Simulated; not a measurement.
# CaSe (001) on Al(100): work function and capacitance, part 3 of 4

How does CaSe (001) on Al(100) act as a gate dielectric or work-function layer?

Plane-wave DFT, LDA, built-in PAW.

So far, work function, upper face (eV): step 2 (the bare metal) 4.55; step 3 (10 atoms, units 1) 3.12.

## 6. Film on the metal, relaxed, 12 atoms, units 2

System of this step: 2 units of CaSe (001) on Al(100). The cell holds 12 atoms: 8 Al, 2 Ca and 2 Se. Its edges and angles: a = 4.186 Å, b = 4.186 Å, c = 29.407 Å, α = 90.0°, β = 90.0°, γ = 90.0°. Regions: metal, 8 atoms (8 Al); film, 4 atoms (2 Ca and 2 Se). Vacuum lies along c.

The next thickness, treated alike, to see whether the work function has settled and what the added layers screen.

Contents of input.yaml:

```yaml
crystal:
  lattice:
    - [4.18607214, 0.0, 0.0]
    - [0.0, 4.18607214, 0.0]
    - [0.0, 0.0, 29.4070008891]
  atoms:
    - { symbol: Al, position: [0.0, 0.5, 0.3060495708] }
    - { symbol: Al, position: [0.5, 0.0, 0.3060495708] }
    - { symbol: Al, position: [0.0, 0.0, 0.3731141099] }
    - { symbol: Al, position: [0.5, 0.5, 0.3731141099] }
    - { symbol: Al, position: [0.0, 0.5, 0.4401786491] }
    - { symbol: Al, position: [0.5, 0.0, 0.4401786491] }
    - { symbol: Al, position: [0.0, 0.0, 0.5072431883] }
    - { symbol: Al, position: [0.5, 0.5, 0.5072431883] }
    - { symbol: Ca, position: [0.5, 0.5, 0.5932941259] }
    - { symbol: Se, position: [0.0, 0.0, 0.5932941259] }
    - { symbol: Ca, position: [0.0, 0.0, 0.6939504292] }
    - { symbol: Se, position: [0.5, 0.5, 0.6939504292] }
kpoints:
  mp_grid: { grid: [8, 8, 1] }
hamiltonian:
  xc: lda
scf:
  occupations: { method: fermi_dirac, width: 0.1 }
  convergence: { dr2_threshold: 1.0e-09 }
efield:
  axis: 3
  dipole_correction: true
  ramp_position: 0.97
  ramp_width: 0.06
relax:
  f_tol: 0.01
  max_steps: 90
  constraints: [{ sites: [0, 1, 2, 3] }]
output:
  dos: { projected: true, e_range: [-8, 6] }
  bader: true
  write_potential: true
  write_density: true
  volumetric_format: npy
  elf: true
```

Started as:

```sh
$ dft run input.yaml --threads 4 --pin off --max-ram 12288MiB --backend cpu --events-out ev --progress --plain --runs-dir out
```

Numbers of over 12 decimals in the logs are rounded to 6 here.

The program printed:

```text
[...]
Crystal: 12 atoms, lattice volume = 515.305 Å³
Basis set: ecut = 420 eV, 9947 PW (Γ)
Bands: 50, of which v1, the nominal top of the filled ones, is band 38 counted from 1 (37 counted from 0)
Symmetry: 8 space group operations
[...]
k-points: 15 of 64
[...]
SCF iter   1: F=—  HF=-18419.220906 eV  |F-HF|=—  |Δ(HF+E_count)|=         —  Δρ=3.11e-3  dr2=6.78e-1  ethr=1.77e-3  p=0.131 e·Å  D=4.60e-2 V/Å  ΔV_dip=-1.35 eV  dr2_dipole=2.45e-1  V_vac-E_F(+/−)=2.92/4.27 eV  ⟨swp⟩=15.7  Hψ=4948  notcnv=0  defer=3
[...]
SCF iter   9: F=-18419.190217 eV  HF=-18419.190217 eV  |F-HF|=9.90e-10  |Δ(HF+E_count)|=   4.05e-9  Δρ=3.26e-7  dr2=7.85e-10  ethr=1.32e-12  p=0.142 e·Å  D=5.00e-2 V/Å  ΔV_dip=-1.47 eV  dr2_dipole=2.35e-11  V_vac-E_F(+/−)=3.01/4.47 eV  ⟨swp⟩=10.9  Hψ=4874  notcnv=0
SCF 1 converged in 9 iterations: F = -18419.190217 eV  dr2 = 7.85e-10
[...]
relax step   1: F+E_penalty+E_count = -18419.19021675 eV  Δ(F+E_penalty+E_count) = +0.000e0 eV  max|allowed force component| = 3.062e0 eV/Å  Δτ_max = 0.0000 Å  (9 SCF iters, accepted)
[...]
SCF iter   9: F=-18419.758668 eV  HF=-18419.758668 eV  |F-HF|=1.20e-9  |Δ(HF+E_count)|=   5.33e-9  Δρ=3.39e-7  dr2=9.25e-10  ethr=1.32e-12  p=0.141 e·Å  D=4.96e-2 V/Å  ΔV_dip=-1.46 eV  dr2_dipole=1.15e-11  V_vac-E_F(+/−)=3.03/4.49 eV  ⟨swp⟩=7.9  Hψ=4797  notcnv=0
SCF 2 converged in 9 iterations: F = -18419.758668 eV  dr2 = 9.25e-10
relax step   2: F+E_penalty+E_count = -18419.75866785 eV  Δ(F+E_penalty+E_count) = -5.685e-1 eV  max|allowed force component| = 5.159e-1 eV/Å  Δτ_max = 0.1949 Å  (9 SCF iters, accepted)
[...]
SCF iter  10: F=-18419.831375 eV  HF=-18419.831375 eV  |F-HF|=7.28e-12  |Δ(HF+E_count)|=  7.86e-10  Δρ=9.89e-8  dr2=6.38e-11  ethr=1.32e-12  p=0.124 e·Å  D=4.34e-2 V/Å  ΔV_dip=-1.28 eV  dr2_dipole=5.52e-12  V_vac-E_F(+/−)=3.23/4.51 eV  ⟨swp⟩=8.9  Hψ=4247  notcnv=0
SCF 3 converged in 10 iterations: F = -18419.831375 eV  dr2 = 6.38e-11
relax step   3: F+E_penalty+E_count = -18419.83137480 eV  Δ(F+E_penalty+E_count) = -7.271e-2 eV  max|allowed force component| = 9.052e-2 eV/Å  Δτ_max = 0.1703 Å  (10 SCF iters, accepted)
[...]
relax step   4: F+E_penalty+E_count = -18419.83842528 eV  Δ(F+E_penalty+E_count) = -7.050e-3 eV  max|allowed force component| = 4.241e-2 eV/Å  Δτ_max = 0.0899 Å  (10 SCF iters, accepted)
[...]
relax step   5: F+E_penalty+E_count = -18419.83915659 eV  Δ(F+E_penalty+E_count) = -7.313e-4 eV  max|allowed force component| = 1.191e-2 eV/Å  Δτ_max = 0.0292 Å  (9 SCF iters, accepted)
SCF iter   1: F=—  HF=-18419.839177 eV  |F-HF|=—  |Δ(HF+E_count)|=         —  Δρ=1.12e-4  dr2=1.66e-4  ethr=2.47e-6  p=0.122 e·Å  D=4.29e-2 V/Å  ΔV_dip=-1.26 eV  dr2_dipole=1.50e-5  V_vac-E_F(+/−)=3.25/4.51 eV  ⟨swp⟩=3.5  Hψ=1717  notcnv=0
[...]
SCF iter   7: F=-18419.839199 eV  HF=-18419.839199 eV  |F-HF|=1.35e-10  |Δ(HF+E_count)|=  4.37e-11  Δρ=1.49e-7  dr2=2.11e-10  ethr=1.32e-12  p=0.123 e·Å  D=4.32e-2 V/Å  ΔV_dip=-1.27 eV  dr2_dipole=2.22e-11  V_vac-E_F(+/−)=3.24/4.51 eV  ⟨swp⟩=9.0  Hψ=4410  notcnv=0
SCF 6 converged in 7 iterations: F = -18419.839199 eV  dr2 = 2.11e-10
relax step   6: F+E_penalty+E_count = -18419.83919923 eV  Δ(F+E_penalty+E_count) = -4.264e-5 eV  max|allowed force component| = 1.540e-3 eV/Å  Δτ_max = 0.0069 Å  (7 SCF iters, accepted)
[...]
SCF converged after 7 iterations
Free energy (F): -18419.839199 eV
[...]
Internal energy: -18419.698648 eV  (E = F + TS)
E sigma→0 (E₀):  -18419.768924 eV
Entropy (-TS):   -0.140551 eV (-11.713 meV/atom)
Fermi energy:    1.627666 eV
Dipole field:    D = 0.043190 V/Å  (p = 0.122995 e·Å, saw-weighted, corrected)
Work function:   Φ+ = 3.2447 eV   Φ− = 4.5148 eV
[...]
--- Forces (eV/Å), atoms counted from 1 ---
  atom   1  Al     0.00000000     0.00000000     0.01907741
  atom   2  Al     0.00000000     0.00000000     0.01907741
  atom   3  Al     0.00000000     0.00000000     0.10400408
  atom   4  Al     0.00000000     0.00000000    -0.14194096
  atom   5  Al     0.00000000     0.00000000    -0.00007478
  atom   6  Al     0.00000000     0.00000000    -0.00007478
  atom   7  Al     0.00000000     0.00000000    -0.00038212
  atom   8  Al     0.00000000     0.00000000    -0.00096543
  atom   9  Ca     0.00000000     0.00000000    -0.00039212
  atom  10  Se     0.00000000     0.00000000     0.00153998
  atom  11  Ca     0.00000000     0.00000000    -0.00088514
  atom  12  Se     0.00000000     0.00000000     0.00078426
  max |Σ_I F_I| component: 2.32e-4 eV/Å
--- Band table (eV; the first three rows and the last of 15) ---
  k-point 0: bands = [... 34 lower, 0.3751, 0.3751, 0.5598, 1.4714, 1.4998, 2.0871, 2.3630, 2.3630, ... 8 higher]
  k-point 1: bands = [... 34 lower, 0.4843, 0.6394, 1.1303, 1.5105, 1.7922, 2.4459, 2.4731, 2.9831, ... 8 higher]
  k-point 2: bands = [... 34 lower, 0.5555, 0.8304, 0.9299, 1.9563, 2.2470, 2.8149, 3.1414, 3.3446, ... 8 higher]
  k-point 14: bands = [... 34 lower, -0.8934, -0.8934, -0.7330, -0.4824, 1.3999, 1.5979, 1.5979, 2.4071, ... 8 higher]
--- Relaxed structure (6 steps of the walk, 6 accepted, 0 SCFs on fresh bases) ---
  F+E_penalty+E_count = -18419.83919923 eV   max|allowed force component| = 1.540e-3 eV/Å
  atoms:
    - { symbol: Al, position: [0.0, 0.5, 0.3060495708] }
    - { symbol: Al, position: [0.5, 0.0, 0.3060495708] }
    - { symbol: Al, position: [0.0, 0.0, 0.373114] }
    - { symbol: Al, position: [0.5, 0.5, 0.373114] }
    - { symbol: Al, position: [0, 0.5, 0.439621] }
    - { symbol: Al, position: [0.5, 0.0, 0.439621] }
    - { symbol: Al, position: [0, 0.0, 0.512733] }
    - { symbol: Al, position: [0.5, 0.5, 0.501313] }
    - { symbol: Ca, position: [0.5, 0.5, 0.606224] }
    - { symbol: Se, position: [0, 0.0, 0.603649] }
    - { symbol: Ca, position: [0, 0.0, 0.700052] }
    - { symbol: Se, position: [0.5, 0.5, 0.704242] }
--- Bader charges: 12 sites ---
  site symbol  charge [e]  shift [e]
     0     Al      0.0061     0.0000
     1     Al      0.0061     0.0000
     2     Al     -0.0250     0.0000
     3     Al      0.0125     0.0000
     4     Al      0.0241     0.0001
     5     Al      0.0240     0.0001
     6     Al      0.3594     0.0009
     7     Al     -0.3160     0.0001
     8     Ca      1.3548     0.0002
     9     Se     -1.4300     0.0011
    10     Ca      1.4024     0.0002
    11     Se     -1.4183     0.0002
  estimated error of the sums over rays = 7.6e-4 e
```

Run time: 88 s. Hardware: 4 threads of Arm Neoverse V1, shared host; peak memory 1.1 GiB; 5.8 min of CPU time.

Relaxation path:

```tsv
step	energy less that of the first step (eV)	largest force component (eV/Å)
1	0.0000	3.0617
2	-0.5685	0.5159
3	-0.6412	0.0905
4	-0.6482	0.0424
5	-0.6489	0.0119
6	-0.6490	0.0015
```

The run keeps the 8 symmetry operations that it works with, so distortions that break them were not tested.

The atoms that moved most (Å):

```tsv
atom	dx	dy	dz	length
Ca9	0.000	0.000	0.380	0.380
Se10	0.000	0.000	0.305	0.305
Se12	0.000	0.000	0.303	0.303
Ca11	0.000	0.000	0.179	0.179
Al8	0.000	0.000	-0.174	0.174
Al7	0.000	0.000	0.161	0.161
Al5	0.000	0.000	-0.016	0.016
Al6	0.000	0.000	-0.016	0.016
```

Numbers from this step:

```yaml
energy_at_zero_smearing: -18419.7689 eV
work_function_upper_face: 3.245 eV
work_function_lower_face: 4.515 eV
dipole_along_the_normal: 0.1230 e·Å
step_between_the_vacuum_levels: -1.270 eV
```

The density of states has structure finer than the step of the table below, so its rows give means over 0.25 eV, whole bins alone (the curve runs from -8 to 2 eV). Peaks (eV: height): -4.180: 8.42, -4.000: 8.90, -3.440: 9.30, -3.120: 10.6, -2.700: 11.0, -2.530: 12.1, 1.860: 9.84.

Table of density of states by energy, zero at the Fermi level; means over each step:

```tsv
energy (eV)	density of states (states/eV a cell)
-7.75	1.92
-7.50	1.18
-7.25	0.804
-7.00	1.82
-6.75	2.36
-6.50	2.69
-6.25	2.29
-6.00	2.21
-5.75	2.43
-5.50	2.60
-5.25	2.92
-5.00	3.63
-4.75	3.37
-4.50	4.58
-4.25	6.61
-4.00	6.41
-3.75	6.00
-3.50	6.35
-3.25	7.31
-3.00	8.47
-2.75	9.78
-2.50	9.61
-2.25	6.14
-2.00	4.31
-1.75	3.68
-1.50	2.97
-1.25	3.33
-1.00	3.99
-0.75	4.29
-0.50	4.03
-0.25	3.84
0.00	4.13
0.25	5.19
0.50	5.13
0.75	3.92
1.00	4.70
1.25	5.04
1.50	7.03
1.75	8.14
```

Projected DOS per atom over height of the atomic layer and energy from the Fermi level. Layers: Al2 Al2 Al2 Al2 CaSe CaSe from below.

Ten even steps from '0' (0.00 states/eV) to '9' (2.16 states/eV), each cell a mean:
```
222201
211200
211200
222200
211200
211200
211200
111100
211100
222115
111149
111155
111133
111152
111130
111110
111100
111100
111100
011100
000000
011000
```
Columns: height of the atomic layer (Å) from 9 to 20.6 (not evenly spaced); rows upwards: energy from the Fermi level (eV) from -7.95 to 1.95.

Valence density in the ca plane at fractional y = 0.000, with atoms of Al and Se and Ca within 0.2 Å of it. It is the smooth field of the valence electrons, not physical close to the nuclei.

Ten steps, logarithmic in the rise over the least value, from '0' (0 e/Å³) to '9' (35 e/Å³), each cell a mean:
```
00000000000000000011378631013565200000000000
00000000000000000001234321002343100000000000
00000000000000000000111110000110000000000000
00000000000000000000000000000000000000000000
00000000000000000000000000000000000000000000
00000000000000000000000000000000000000000000
00000000000000000000000000000000000000000000
00000000000000000000011100000000000000000000
00000000000000000001122210001222000000000000
00000000000000000011256521013454200000000000
00000000000000000011489731114665300000000000
```
Columns run along c (16.0 Å, from fractional 0.33 to 0.88 of the cell), rows up along a (4.2 Å). Atoms in or near the plane, at fractional coordinates: Al at (0.37, 0.00), Al at (0.44, 0.50), Al at (0.51, 0.00), Se at (0.60, 0.00), Ca at (0.70, 0.00).

ELF in the ca plane at fractional y = 0.000, with atoms of Al and Se and Ca within 0.2 Å of it. It is the smooth field of the valence electrons, not physical close to the nuclei.

Ten even steps from '0' (0.00) to '9' (0.85), each cell a mean:
```
65110365322463112678863688329999930000000000
67533676543567434557898998315998400000000000
77666677655567775335799986201232000000000000
66544576324655543212467753100000000000000000
55333562111553222100122211000000000000000000
45323552121553221100011110000011000000000000
65434564113654332111245432000000000000000000
76655677545666664223688875100010000000000000
67655776554567765446899997303675200000000000
66311575433465213668976898318999720000000000
54121265322452331778841488339999940000000000
```
Columns run along c (16.0 Å, from fractional 0.33 to 0.88 of the cell), rows up along a (4.2 Å). Atoms in or near the plane, at fractional coordinates: Al at (0.37, 0.00), Al at (0.44, 0.50), Al at (0.51, 0.00), Se at (0.60, 0.00), Ca at (0.70, 0.00).

Electrostatic potential energy in the ca plane at fractional y = 0.000, with atoms of Al and Se and Ca within 0.2 Å of it. With pseudopotentials it is smooth inside the atoms' cores, unlike the true potential.

Ten even steps from '0' (-22 eV) to '9' (5 eV), each cell a mean:
```
73253168999852441476135316750000168999999999
85212478888873213688411158873001478999999999
77666787667887667899865789987556789999999999
68888873223688889999999999998888899999999999
37999852452489999999999999999999999999999999
37999842562379999999999999999999999999999999
47899862222589999999999999999989999999999999
78877875335788878999988899988777889999999999
87434678878875335788632378875223688999999999
74122268999852221587213127861000268999999999
72365158999842662375146416740000168899999999
```
Columns run along c (16.0 Å, from fractional 0.33 to 0.88 of the cell; values clipped at the 3rd and 97th percentile), rows up along a (4.2 Å). Atoms in or near the plane, at fractional coordinates: Al at (0.37, 0.00), Al at (0.44, 0.50), Al at (0.51, 0.00), Se at (0.60, 0.00), Ca at (0.70, 0.00).

The relaxation took 6 steps and lowered the energy by 0.65 eV; the largest force on the free atoms ends at 0.0015 eV/Å.

The work function is now 3.24 eV, -1.31 eV from the bare metal.

## 7. Atoms held, 12 atoms, units 2, field 0.1 V/Å

Contents of input.yaml:

```yaml
crystal:
  lattice:
    - [4.18607214, 0.0, 0.0]
    - [0.0, 4.18607214, 0.0]
    - [0.0, 0.0, 29.4070008891]
  atoms:
    - { symbol: Al, position: [0.0, 0.5, 0.3060495708] }
    - { symbol: Al, position: [0.5, 0.0, 0.3060495708] }
    - { symbol: Al, position: [0.0, 0.0, 0.3731141099] }
    - { symbol: Al, position: [0.5, 0.5, 0.3731141099] }
    - { symbol: Al, position: [0.0, 0.5, 0.4396207244] }
    - { symbol: Al, position: [0.5, 0.0, 0.4396207244] }
    - { symbol: Al, position: [0.0, 0.0, 0.5127331194] }
    - { symbol: Al, position: [0.5, 0.5, 0.5013125871] }
    - { symbol: Ca, position: [0.5, 0.5, 0.6062240318] }
    - { symbol: Se, position: [0.0, 0.0, 0.6036492591] }
    - { symbol: Ca, position: [0.0, 0.0, 0.7000520773] }
    - { symbol: Se, position: [0.5, 0.5, 0.7042418399] }
kpoints:
  mp_grid: { grid: [8, 8, 1] }
hamiltonian:
  xc: lda
scf:
  occupations: { method: fermi_dirac, width: 0.1 }
  convergence: { dr2_threshold: 1.0e-10 }
efield:
  axis: 3
  dipole_correction: true
  ramp_position: 0.97
  ramp_width: 0.06
  amplitude: 0.1
output:
  write_potential: true
  write_density: true
  volumetric_format: npy
```

The program printed:

```text
[...]
Crystal: 12 atoms, lattice volume = 515.305 Å³
Basis set: ecut = 420 eV, 9947 PW (Γ)
Bands: 50, of which v1, the nominal top of the filled ones, is band 38 counted from 1 (37 counted from 0)
Symmetry: 8 space group operations
[...]
k-points: 15 of 64
[...]
k-point 0: bands = [... 34 lower, 0.3574, 0.3574, 0.5455, 1.4529, 1.4816, 2.1015, 2.3453, 2.3453, ... 8 higher]
  k-point 1: bands = [... 34 lower, 0.4660, 0.6227, 1.1129, 1.4919, 1.7736, 2.4553, 2.4606, 2.9643, ... 8 higher]
  k-point 2: bands = [... 34 lower, 0.5368, 0.8117, 0.9105, 1.9375, 2.2301, 2.7971, 3.1663, 3.3259, ... 8 higher]
  k-point 14: bands = [... 34 lower, -0.9085, -0.9085, -0.7013, -0.4977, 1.3822, 1.5835, 1.5835, 2.3899, ... 8 higher]
[key lines of the parts left out:]
SCF converged after 13 iterations
Free energy (F): -18419.858435 eV
Fermi energy:    1.608928 eV
Dipole field:    D = 0.091892 V/Å  (p = 0.261685 e·Å, saw-weighted, corrected)
```

The job ended after 23 s (4 threads; peak memory 1.1 GiB; 89 s of CPU time).

The dipole is 0.262 e·Å.

## 8. Atoms held, 12 atoms, units 2, field -0.1 V/Å

input.yaml: that of step 7 with these lines changed.

```diff
@@ -30,3 +30,3 @@
   ramp_width: 0.06
-  amplitude: 0.1
+  amplitude: -0.1
 output:
```

The program printed:

```text
[...]
Crystal: 12 atoms, lattice volume = 515.305 Å³
Basis set: ecut = 420 eV, 9947 PW (Γ)
Bands: 50, of which v1, the nominal top of the filled ones, is band 38 counted from 1 (37 counted from 0)
Symmetry: 8 space group operations
[...]
k-points: 15 of 64
[...]
k-point 0: bands = [... 34 lower, 0.3911, 0.3911, 0.5725, 1.4879, 1.5160, 2.0715, 2.3788, 2.3788, ... 8 higher]
  k-point 1: bands = [... 34 lower, 0.5007, 0.6545, 1.1458, 1.5272, 1.8087, 2.4296, 2.4889, 2.9998, ... 8 higher]
  k-point 2: bands = [... 34 lower, 0.5723, 0.8471, 0.9476, 1.9731, 2.2615, 2.8307, 3.1109, 3.3614, ... 8 higher]
  k-point 14: bands = [... 34 lower, -0.8796, -0.8796, -0.7638, -0.4688, 1.4158, 1.6102, 1.6102, 2.4225, ... 8 higher]
[key lines of the parts left out:]
SCF converged after 15 iterations
Free energy (F): -18419.833841 eV
Fermi energy:    1.644491 eV
Dipole field:    D = -0.005577 V/Å  (p = -0.015881 e·Å, saw-weighted, corrected)
```

Run time: 24 s. Hardware: 4 threads; peak memory 1.1 GiB; 95 s of CPU time.

The dipole is -0.0159 e·Å.

## 9. Film on the metal, relaxed, 14 atoms, units 3

System of this step: 3 units of CaSe (001) on Al(100). The cell holds 14 atoms: 8 Al, 3 Ca and 3 Se. Its edges and angles: a = 4.186 Å, b = 4.186 Å, c = 32.367 Å, α = 90.0°, β = 90.0°, γ = 90.0°. Regions: metal, 8 atoms (8 Al); film, 6 atoms (3 Ca and 3 Se). Vacuum lies along c.

The next thickness, treated alike, to see whether the work function has settled and what the added layers screen.

Contents of input.yaml:

```yaml
crystal:
  lattice:
    - [4.18607214, 0.0, 0.0]
    - [0.0, 4.18607214, 0.0]
    - [0.0, 0.0, 32.3670008891]
  atoms:
    - { symbol: Al, position: [0.0, 0.5, 0.2780609804] }
    - { symbol: Al, position: [0.5, 0.0, 0.2780609804] }
    - { symbol: Al, position: [0.0, 0.0, 0.3389923892] }
    - { symbol: Al, position: [0.5, 0.5, 0.3389923892] }
    - { symbol: Al, position: [0.0, 0.5, 0.399923798] }
    - { symbol: Al, position: [0.5, 0.0, 0.399923798] }
    - { symbol: Al, position: [0.0, 0.0, 0.4608552068] }
    - { symbol: Al, position: [0.5, 0.5, 0.4608552068] }
    - { symbol: Ca, position: [0.5, 0.5, 0.5390366858] }
    - { symbol: Se, position: [0.0, 0.0, 0.5390366858] }
    - { symbol: Ca, position: [0.0, 0.0, 0.6304878527] }
    - { symbol: Se, position: [0.5, 0.5, 0.6304878527] }
    - { symbol: Ca, position: [0.5, 0.5, 0.7219390196] }
    - { symbol: Se, position: [0.0, 0.0, 0.7219390196] }
kpoints:
  mp_grid: { grid: [8, 8, 1] }
hamiltonian:
  xc: lda
scf:
  occupations: { method: fermi_dirac, width: 0.1 }
  convergence: { dr2_threshold: 1.0e-09 }
efield:
  axis: 3
  dipole_correction: true
  ramp_position: 0.97
  ramp_width: 0.06
relax:
  f_tol: 0.01
  max_steps: 90
  constraints: [{ sites: [0, 1, 2, 3] }]
output:
  write_potential: true
  write_density: true
  volumetric_format: npy
```

The program printed:

```text
[...]
Crystal: 14 atoms, lattice volume = 567.173 Å³
Basis set: ecut = 420 eV, 10949 PW (Γ)
Bands: 65, of which v1, the nominal top of the filled ones, is band 51 counted from 1 (50 counted from 0)
Symmetry: 8 space group operations
[...]
k-points: 15 of 64
[...]
- { symbol: Al, position: [0, 0.0, 0.466924] }
    - { symbol: Al, position: [0.5, 0.5, 0.455263] }
    - { symbol: Ca, position: [0.5, 0.5, 0.549863] }
    - { symbol: Se, position: [0, 0.0, 0.549389] }
    - { symbol: Ca, position: [0, 0.0, 0.639535] }
    - { symbol: Se, position: [0.5, 0.5, 0.638208] }
    - { symbol: Ca, position: [0.5, 0.5, 0.725124] }
    - { symbol: Se, position: [0, 0.0, 0.728889] }
[key lines of the parts left out:]
SCF converged after 9 iterations
Free energy (F): -25579.909749 eV
Fermi energy:    2.249113 eV
Dipole field:    D = 0.039623 V/Å  (p = 0.124195 e·Å, saw-weighted, corrected)
Work function:   Φ+ = 3.2384 eV   Φ− = 4.5208 eV
```

Run time: 1.8 min. Hardware: 4 threads; peak memory 1.2 GiB; 7.2 min of CPU time.

Step by step:

```tsv
step	energy less that of the first step (eV)	largest force component (eV/Å)
1	0.0000	3.0585
2	-0.5764	0.4924
3	-0.6524	0.1000
4	-0.6605	0.0566
5	-0.6620	0.0289
6	-0.6624	0.0051
```

The run keeps the 8 symmetry operations that it works with, so distortions that break them were not tested.

The atoms that moved most (Å):

```tsv
atom	dx	dy	dz	length
Ca9	0.000	0.000	0.350	0.350
Se10	0.000	0.000	0.335	0.335
Ca11	0.000	0.000	0.293	0.293
Se12	0.000	0.000	0.250	0.250
Se14	0.000	0.000	0.225	0.225
Al7	0.000	0.000	0.196	0.196
Al8	0.000	0.000	-0.181	0.181
Ca13	0.000	0.000	0.103	0.103
```

The relaxation took 6 steps and lowered the energy by 0.66 eV; the largest force on the free atoms ends at 0.0051 eV/Å.

The work function is now 3.24 eV, -1.32 eV from the bare metal.

[end of part 3 of 4]

[Logs are printed without paths, hosts, clocks, repeated set-up lines and the standing remarks that a program may print on its own settings, such as how far it seeks lower states.]

[Hosts, paths, dates, database ids (printed as entryN), source tags and the programs' standing remarks are cut or masked in the printed files.]

[Maps of the electrostatic potential energy from the program leave out the sawtooth potential of an applied field or a dipole correction, so their vacuum need not be flat; planar profiles and work functions include it.]
